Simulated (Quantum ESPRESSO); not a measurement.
# Angle-resolved view of the (110) face of bcc Mo (8-atom slab), part 2 of 5

Wanted: the bands by layer, the work function or ionisation potential, and valence spectra of the (110) face of bcc Mo (8-atom slab).

Quantum ESPRESSO 7.5; DFT, PBEsol, plane waves, ultrasoft GBRV pseudopotentials, scalar-relativistic.

So far: The starting structure; Relaxation.

## Step 3: Self-consistent run

The self-consistent run comes first.

scf.in reads:

```
&control
  calculation = 'scf'
  prefix = 'pes'
  outdir = './tmp'
  pseudo_dir = './pp'
  tprnfor = .true.
/
&system
  ibrav = 0
  nat = 8
  ntyp = 1
  ecutwfc = 40.0
  ecutrho = 200.0
  occupations = 'smearing'
  nbnd = 65
  smearing = 'fd'
  degauss = 0.00367
/
&electrons
  conv_thr = 4.8e-08
  mixing_beta = 0.3
  electron_maxstep = 120
  mixing_mode = 'local-TF'
/
ATOMIC_SPECIES
Mo 95.9500 mo_pbesol_v1.uspp.F.UPF
CELL_PARAMETERS angstrom
 3.146999920 0.000000000 0.000000000
 1.573499960 2.225265680 0.000000000
 0.000000000 0.000000000 29.576855350
ATOMIC_POSITIONS crystal
Mo 0.000000000 0.000000000 0.759489320
Mo 0.500000000 0.000000000 0.688783260
Mo 0.000000000 0.000000000 0.613317570
Mo 0.500000000 0.000000000 0.537618350
Mo 0.000000000 0.000000000 0.462381650
Mo 0.500000000 0.000000000 0.386682430
Mo 0.000000000 0.000000000 0.311216740
Mo 0.500000000 0.000000000 0.240510680
K_POINTS automatic
16 16 1 0 0 0
```

Launch:

```bash
$ OMP_NUM_THREADS=1 mpirun -n 4 pw.x -nk 4 -in scf.in > scf.out
```

Log:

```text
[banner, memory and clock lines left out]
Program PWSCF v.7.5 starts

          URL

     Message from routine setup:
     using ibrav=0 with symmetry is DISCOURAGED, use correct ibrav instead

     G-vector sticks info

     bravais-lattice index     =            0
     lattice parameter (alat)  =       5.9470  a.u.
     unit-cell volume          =    1397.7426 (a.u.)^3
     number of atoms/cell      =            8
     number of atomic types    =            1
     number of electrons       =       112.00
     number of Kohn-Sham states=           65
     kinetic-energy cutoff     =      40.0000  Ry
     charge density cutoff     =     200.0000  Ry
     scf convergence threshold =      4.8E-08
     mixing beta               =       0.3000
     number of iterations used =            8  local-TF  mixing
     Exchange-correlation= SLA  PW   PSX  PSC
                           (   1   4  10   8   0   0   0)

     celldm(1)=   5.946968  celldm(2)=   0.000000  celldm(3)=   0.000000
     celldm(4)=   0.000000  celldm(5)=   0.000000  celldm(6)=   0.000000

     crystal axes: (cart. coord. in units of alat)
               a(1) = (   1.000000   0.000000   0.000000 )
               a(2) = (   0.500000   0.707107   0.000000 )
               a(3) = (   0.000000   0.000000   9.398429 )

     reciprocal axes: (cart. coord. in units 2 pi/alat)
               b(1) = (  1.000000 -0.707107  0.000000 )
               b(2) = (  0.000000  1.414213  0.000000 )
               b(3) = (  0.000000  0.000000  0.106401 )

     PseudoPot. # 1 for Mo read from file:
     ./pp/mo_pbesol_v1.uspp.F.UPF
     Pseudo is Ultrasoft + core correction, Zval = 14.0
     Generated by new atomic code, or converted to UPF format
     Using radial grid of  889 points,  6 beta functions with:
                l(1) =   0
                l(2) =   0
                l(3) =   1
                l(4) =   1
                l(5) =   2
                l(6) =   2
     Q(r) pseudized with  6 coefficients,  rinner =    1.000   1.000   1.000
                                                       1.000   1.000

     atomic species   valence    mass     pseudopotential
     Mo               14.00    95.95000     Mo( 1.00)

      8 Sym. Ops., with inversion, found ( 4 have fractional translation)

   Cartesian axes

     site n.     atom                  positions (alat units)
         1        Mo     tau(   1) = (   0.0000000   0.0000000   7.1380065  )
         2        Mo     tau(   2) = (   0.5000000   0.0000000   6.4734806  )
         3        Mo     tau(   3) = (   0.0000000   0.0000000   5.7642216  )
         4        Mo     tau(   4) = (   0.5000000   0.0000000   5.0527679  )
         5        Mo     tau(   5) = (   0.0000000   0.0000000   4.3456611  )
         6        Mo     tau(   6) = (   0.5000000   0.0000000   3.6342074  )
         7        Mo     tau(   7) = (   0.0000000   0.0000000   2.9249484  )
         8        Mo     tau(   8) = (   0.5000000   0.0000000   2.2604226  )

     number of k points=    73  Fermi-Dirac smearing, width (Ry)=  0.0037
                       cart. coord. in units 2pi/alat
        k(    1) = (   0.0000000   0.0000000   0.0000000), wk =   0.0078125
        k(    2) = (   0.0000000   0.0883883   0.0000000), wk =   0.0156250
        k(    3) = (   0.0000000   0.1767766   0.0000000), wk =   0.0156250
        k(    4) = (   0.0000000   0.2651650   0.0000000), wk =   0.0156250
        k(    5) = (   0.0000000   0.3535533   0.0000000), wk =   0.0156250
        k(    6) = (   0.0000000   0.4419416   0.0000000), wk =   0.0156250
        k(    7) = (   0.0000000   0.5303299   0.0000000), wk =   0.0156250
        k(    8) = (   0.0000000   0.6187182   0.0000000), wk =   0.0156250
        k(    9) = (   0.0000000  -0.7071066   0.0000000), wk =   0.0078125
        k(   10) = (   0.0625000  -0.0441942   0.0000000), wk =   0.0312500
        k(   11) = (   0.0625000   0.1325825   0.0000000), wk =   0.0312500
        k(   12) = (   0.0625000   0.2209708   0.0000000), wk =   0.0312500
        k(   13) = (   0.0625000   0.3093591   0.0000000), wk =   0.0312500
        k(   14) = (   0.0625000   0.3977474   0.0000000), wk =   0.0312500
        k(   15) = (   0.0625000   0.4861358   0.0000000), wk =   0.0312500
        k(   16) = (   0.0625000   0.5745241   0.0000000), wk =   0.0312500
[...]
k(   66) = (   0.4375000  -0.9280774   0.0000000), wk =   0.0312500
        k(   67) = (   0.4375000  -0.8396890   0.0000000), wk =   0.0312500
        k(   68) = (   0.4375000  -0.7513007   0.0000000), wk =   0.0312500
        k(   69) = (  -0.5000000   0.3535533   0.0000000), wk =   0.0156250
        k(   70) = (  -0.5000000   0.4419416   0.0000000), wk =   0.0312500
        k(   71) = (  -0.5000000   0.5303299   0.0000000), wk =   0.0312500
        k(   72) = (  -0.5000000   0.6187182   0.0000000), wk =   0.0312500
        k(   73) = (  -0.5000000   0.7071066   0.0000000), wk =   0.0156250

     Dense  grid:    66833 G-vectors     FFT dimensions: (  30,  24, 256)

     Smooth grid:    47695 G-vectors     FFT dimensions: (  24,  24, 225)

     Check: negative core charge=   -0.000001

     Initial potential from superposition of free atoms

     starting charge     111.9923, renormalised to     112.0000

     negative rho (up, down):  2.939E-03 0.000E+00
     Starting wfcs are  104 randomized atomic wfcs

     per-process dynamical memory:   170.2 Mb

     Self-consistent Calculation

     iteration #  1     ecut=    40.00 Ry     beta= 0.30
     Davidson diagonalization with overlap
     ethr =  1.00E-02,  avg # of iterations =  2.0

     negative rho (up, down):  1.116E-03 0.000E+00

     total energy              =   -1114.64849933 Ry
     estimated scf accuracy    <       3.86080539 Ry

     iteration #  2     ecut=    40.00 Ry     beta= 0.30
     Davidson diagonalization with overlap
     ethr =  3.45E-03,  avg # of iterations =  1.0

     negative rho (up, down):  3.072E-04 0.000E+00

     total energy              =   -1114.45617642 Ry
     estimated scf accuracy    <       2.05163053 Ry

     iteration #  3     ecut=    40.00 Ry     beta= 0.30
     Davidson diagonalization with overlap
     ethr =  1.83E-03,  avg # of iterations =  1.7

     negative rho (up, down):  4.083E-04 0.000E+00

     total energy              =   -1114.51370259 Ry
     estimated scf accuracy    <       0.14074268 Ry

     iteration #  4     ecut=    40.00 Ry     beta= 0.30
     Davidson diagonalization with overlap
     ethr =  1.26E-04,  avg # of iterations =  5.0

     negative rho (up, down):  5.660E-04 0.000E+00

[...]
-23.4575 -23.4572 -23.4428 -23.4369 -23.3739 -23.3720 -23.2785 -23.2785
     3.9042   4.2897   4.9250   5.5845   5.7349   5.7913   6.0168   6.0443
     7.6338   7.7108   7.9887   8.3894   8.8228   9.2493   9.4367   9.5273
     9.5330   9.6159   9.6491   9.7597   9.7876   9.8012  10.0196  10.1761
    10.6634  11.1683  11.6628  12.0197  12.1450  12.1607  12.3726  12.4119
    12.4886

          k = 0.0000 0.0884 0.0000 (  5927 PWs)   bands (ev):

   -50.1662 -50.1554 -50.1045 -50.0432 -49.9813 -49.9207 -49.8349 -49.8344
   -24.8302 -24.7591 -24.5688 -24.2955 -24.0070 -23.9239 -23.9086 -23.8215
   -23.7321 -23.7153 -23.6078 -23.5595 -23.5474 -23.5423 -23.5034 -23.5007
   -23.4999 -23.4849 -23.4833 -23.4661 -23.3923 -23.3904 -23.3235 -23.3231
     4.0767   4.4588   5.0882   5.7382   5.8765   5.9340   6.1715   6.2048
     7.8074   7.8824   8.1561   8.5495   8.9726   9.3849   9.4499   9.4586
     9.6120   9.6281   9.7398   9.7857   9.7981   9.8058   9.9407   9.9635
    10.6003  10.6953  11.3059  11.5037  11.6012  11.6783  11.6998  11.9890
    12.0089

          k = 0.0000 0.1768 0.0000 (  5909 PWs)   bands (ev):

[...]
11.5157

          k = 0.0000 0.2652 0.0000 (  5889 PWs)   bands (ev):

[...]
11.3257

          k = 0.0000 0.3536 0.0000 (  5904 PWs)   bands (ev):

[...]
11.5480

          k = 0.0000 0.4419 0.0000 (  5930 PWs)   bands (ev):

[...]
12.3161

          k = 0.0000 0.5303 0.0000 (  5968 PWs)   bands (ev):

[...]
13.3866

          k = 0.0000 0.6187 0.0000 (  5984 PWs)   bands (ev):

[...]
14.4806

          k = 0.0000-0.7071 0.0000 (  5966 PWs)   bands (ev):

[...]
14.7352

          k = 0.0625-0.0442 0.0000 (  5936 PWs)   bands (ev):

[...]
12.2863

          k = 0.0625 0.1326 0.0000 (  5934 PWs)   bands (ev):

[...]
11.8442

          k = 0.0625 0.2210 0.0000 (  5923 PWs)   bands (ev):

[...]
11.5519

          k = 0.0625 0.3094 0.0000 (  5911 PWs)   bands (ev):

[...]
11.5446

          k = 0.0625 0.3977 0.0000 (  5935 PWs)   bands (ev):

[...]
12.2311

          k = 0.0625 0.4861 0.0000 (  5957 PWs)   bands (ev):

[...]
13.1425

          k = 0.0625 0.5745 0.0000 (  5989 PWs)   bands (ev):

[...]
13.8606

          k = 0.0625-0.7513 0.0000 (  5992 PWs)   bands (ev):

[...]
k = 0.1250-0.0884 0.0000 (  5937 PWs)   bands (ev):

[...]
k = 0.1250 0.0000 0.0000 (  5918 PWs)   bands (ev):

[...]
k = 0.1250 0.1768 0.0000 (  5947 PWs)   bands (ev):

[...]
k = 0.1250-0.7955 0.0000 (  6012 PWs)   bands (ev):

[...]
k = 0.1250-0.7071 0.0000 (  6010 PWs)   bands (ev):

[...]
k = 0.1875-0.1326 0.0000 (  5946 PWs)   bands (ev):

[...]
k = 0.1875-0.0442 0.0000 (  5947 PWs)   bands (ev):

[...]
k = 0.1875 0.4861 0.0000 (  5964 PWs)   bands (ev):

[...]
k = 0.1875-0.8397 0.0000 (  6008 PWs)   bands (ev):

[...]
k = 0.1875-0.7513 0.0000 (  6012 PWs)   bands (ev):

[...]
k = 0.2500-0.1768 0.0000 (  5977 PWs)   bands (ev):

[...]
k = 0.2500-0.0884 0.0000 (  5969 PWs)   bands (ev):

[...]
k = 0.2500 0.0000 0.0000 (  5974 PWs)   bands (ev):

[...]
k = 0.2500 0.2652 0.0000 (  5978 PWs)   bands (ev):

[...]
k = 0.2500 0.3536 0.0000 (  5973 PWs)   bands (ev):

[...]
k = 0.2500 0.4419 0.0000 (  5956 PWs)   bands (ev):

[...]
k = 0.2500-0.8839 0.0000 (  5973 PWs)   bands (ev):

[...]
k = 0.2500-0.7955 0.0000 (  5989 PWs)   bands (ev):

[...]
k = 0.2500-0.7071 0.0000 (  6022 PWs)   bands (ev):

[...]
k = 0.3125-0.2210 0.0000 (  5995 PWs)   bands (ev):

[...]
k = 0.3125 0.3094 0.0000 (  5991 PWs)   bands (ev):

[...]
k = 0.3125 0.3977 0.0000 (  5968 PWs)   bands (ev):

[...]
k = 0.3750 0.3536 0.0000 (  5986 PWs)   bands (ev):

[...]
k = 0.4375-0.3094 0.0000 (  5998 PWs)   bands (ev):

[...]
k = 0.4375-0.2210 0.0000 (  5993 PWs)   bands (ev):

[...]
k = 0.4375-0.1326 0.0000 (  5994 PWs)   bands (ev):

[...]
k = 0.4375-0.0442 0.0000 (  5998 PWs)   bands (ev):

[...]
k = 0.4375-1.0165 0.0000 (  5979 PWs)   bands (ev):

[...]
k = 0.4375-0.9281 0.0000 (  5979 PWs)   bands (ev):

[...]
13.1715

          k = 0.4375-0.8397 0.0000 (  5977 PWs)   bands (ev):

[...]
13.2723

          k = 0.4375-0.7513 0.0000 (  5996 PWs)   bands (ev):

[...]
13.3571

          k =-0.5000 0.3536 0.0000 (  5980 PWs)   bands (ev):

[...]
13.3948

          k =-0.5000 0.4419 0.0000 (  5982 PWs)   bands (ev):

[...]
13.1336

          k =-0.5000 0.5303 0.0000 (  5990 PWs)   bands (ev):

[...]
13.1796

          k =-0.5000 0.6187 0.0000 (  6002 PWs)   bands (ev):

[...]
13.2275

          k =-0.5000 0.7071 0.0000 (  6014 PWs)   bands (ev):

   -49.9493 -49.9492 -49.9191 -49.9128 -49.8991 -49.8838 -49.7586 -49.7586
   -24.6228 -24.6067 -24.5769 -24.5411 -24.4335 -24.3906 -24.2495 -24.1740
   -24.1670 -24.1582 -24.1123 -24.0560 -23.9979 -23.9938 -23.9413 -23.9179
   -23.8415 -23.8414 -23.7531 -23.7479 -23.6283 -23.6260 -23.5670 -23.5669
     7.0633   7.0998   7.1818   7.2277   7.4185   7.7157   7.9128   7.9146
     8.0443   8.0825   8.1153   8.2243   8.2679   8.3760   8.4153   8.7921
     9.1308   9.2997   9.4034   9.5474   9.6243   9.7627  10.0258  10.0565
    10.1359  10.7231  11.2769  11.9451  11.9801  12.4401  12.5779  13.0813
    13.0948

     the Fermi energy is    11.0439 ev

!    total energy              =   -1114.51803358 Ry
     estimated scf accuracy    <          9.3E-09 Ry
     smearing contrib. (-TS)   =      -0.00329313 Ry
     internal energy E=F+TS    =   -1114.51474045 Ry

     The total energy is F=E-TS. E is the sum of the following terms:
     one-electron contribution =   -9780.21271219 Ry
     hartree contribution      =    4917.60009503 Ry
     xc contribution           =    -153.61974186 Ry
     ewald contribution        =    3901.71761858 Ry

     convergence has been achieved in  20 iterations

     negative rho (up, down):  3.411E-03 0.000E+00

     Forces acting on atoms (cartesian axes, Ry/au):

     atom    1 type  1   force =     0.00000000    0.00000000    0.00107630
     atom    2 type  1   force =     0.00000000    0.00000000   -0.00708023
     atom    3 type  1   force =     0.00000000    0.00000000   -0.00535758
     atom    4 type  1   force =     0.00000000    0.00000000    0.00267210
     atom    5 type  1   force =     0.00000000    0.00000000   -0.00267210
     atom    6 type  1   force =     0.00000000    0.00000000    0.00535758
     atom    7 type  1   force =     0.00000000   -0.00000000    0.00708023
     atom    8 type  1   force =     0.00000000    0.00000000   -0.00107630

     Total force =     0.013201     Total SCF correction =     0.000616

     XML data file, charge density, pseudopotentials, collected wavefunctions

                                        0.00s GPU  (    2097 calls)
```

Wall time 5.3 min (4 MPI ranks of Arm Neoverse V2, shared host); 21 min of CPU time.

Numbers from this step:

```
free energy  : -15163.7903 eV
Fermi energy : 11.04 eV
```

## Step 4: Planar potential and vacuum level

pp.x writes the bare plus Hartree potential and average.x takes its planar mean, whose flat part in the vacuum is the vacuum level.

pp.in reads:

```
&inputpp
  prefix = 'pes'
  outdir = './tmp'
  filplot = 'v.dat'
  plot_num = 11
/
```

average.in reads:

```
1
v.dat
1.0
400
3
3.779
```

Launch:

```bash
$ OMP_NUM_THREADS=1 pp.x -in pp.in > pp.out
$ OMP_NUM_THREADS=1 average.x < average.in > average.out
```

Log:

```text
[banner, memory and clock lines left out]
Program POST-PROC v.7.5 starts

          URL

     ./tmp/pes.save/

     IMPORTANT: XC functional enforced from input :
     Exchange-correlation= PBESOL
                           (   1   4  10   8   0   0   0)
     Any further DFT definition will be discarded
     Please, verify this is what you really want

     G-vector sticks info

     Check: negative core charge=   -0.000001

     negative rho (up, down):  3.411E-03 0.000E+00

     Calling punch_plot, plot_num =  11
     Writing data to file  v.dat
     Message from routine chdens:
     namelist plot not found or invalid, exiting
```

It took 1.6 s on 1 MPI rank.

Numbers from this step:

| Quantity | Value |
| --- | --- |
| work function, upper face | 4.671 eV |
| work function, lower face | 4.671 eV |

The planar mean, electrostatic potential oscillates, so the rows of the table below give means over windows of 2.22 Å about each position, cut where the curve ends. Its maxima inside the range that stand out by 2 % of the span (Å: eV): 8.1: -3.42, 10.4: -2.15, 12.6: -1.96, 14.8: -2.09, 17.0: -1.96, 19.2: -2.15, 21.4: -3.42. Its minima: 7.1: -34.2, 9.2: -34.5, 11.5: -34.4, 13.7: -34.5, 15.9: -34.5, 18.1: -34.4, 20.4: -34.5, 22.5: -34.2.

From the Fermi level. Planar mean, electrostatic potential against z; means over each step:

| z (Å) | planar mean, electrostatic potential (eV) |
| --- | --- |
| 1.11 | 4.67 |
| 3.33 | 4.65 |
| 5.55 | 0.421 |
| 7.77 | -17.5 |
| 9.99 | -16.1 |
| 12.21 | -15.9 |
| 14.43 | -16.1 |
| 16.65 | -15.9 |
| 18.87 | -16.1 |
| 21.09 | -17.8 |
| 23.31 | -10.6 |
| 25.53 | 4.55 |
| 27.75 | 4.67 |

(Part 2 of 5 ends here.)

[Logs are printed without paths, hosts, clocks, repeated set-up lines and the standing remarks that a program may print on its own settings, such as how far it seeks lower states.]

[Hosts, paths, dates, database ids (printed as entryN), source tags and the programs' standing remarks are cut or masked in the printed files.]

[Maps of the electrostatic potential energy from the unnamed code leave out the sawtooth potential of an applied field or a dipole correction, so their vacuum need not be flat; work functions include it.]
